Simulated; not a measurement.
```json
{"subject": "Electron–phonon scattering in ZnInMo in the AlB2 type", "lattice_ang": [[4.5089, 0.0, 0.0], [-2.2545, 3.9048, -0.0], [0.0, 0.0, 2.7971]], "atoms": [["Mo", 0.0, 0.0, 0.0], ["In", 0.3333, 0.6667, 0.5], ["Zn", 0.6667, 0.3333, 0.5]], "method": "DFT PBEsol, scalar-relativistic, plane waves, PAW; PAW set soft_1", "program": "unnamed code", "settings_of_one_run": "cutoff 420 eV, 9×9×9 k-mesh, Methfessel-Paxton occupations, smearing width 0.2 eV, 12×12×16 scattering mesh, 3×3×3 q-mesh, PAW set soft 1", "cost": "9 runs, 28 min in all on 4 threads of Arm Neoverse V2, shared host (the runs of this entry)", "notes": "The structure was built from a prototype and need not be the compound’s stable phase. The program’s warnings: eigensolver not converged. The resistivity is not converged: the component that moves most changes by 20 % between the two finest meshes at 300 K. The structure is a hand-built model. In the run quoted no mode is imaginary at the wavevectors of the 3×3×3 mesh; another run of the session found or stopped at an imaginary mode. A coarser run stopped at an imaginary mode, so the soft modes hang on the meshes. Only scattering by harmonic phonons counts; impurities, grain boundaries and thermal expansion are left out. The structure was built by hand as an ordered model, and its stability against other phases was not tested.", "results": {"run": "PBEsol, q 3×3×3, k 9×9×9, scattering 12×12×16", "coupling_constant_lambda": "0.258", "log_mean_phonon_energy_omega_log": "14.4 meV", "states_at_the_fermi_level": "0.857 states/eV/spin/cell", "resistivity_at_300_k": "24.4, 24.4, 10.5 μΩ cm (xx, yy, zz)", "drude_plasma_energy": "3.72, 3.72, 5.42 eV (xx, yy, zz)", "resistivity_times_mean_free_path": "17.8, 17.8, 8.19 × 10⁻¹⁶ Ω m² (xx, yy, zz)", "change_between_its_two_finest_scattering_meshes": "λ 14 %, resistivity at 300 K 20 %", "time_of_that_run": "18 min"}}
```

[Logs are printed without paths, hosts, clocks, repeated set-up lines and the standing remarks that a program may print on its own settings, such as how far it seeks lower states.]

[Hosts, paths, dates, database ids (printed as entryN), source tags and the programs' standing remarks are cut or masked in the printed files.]
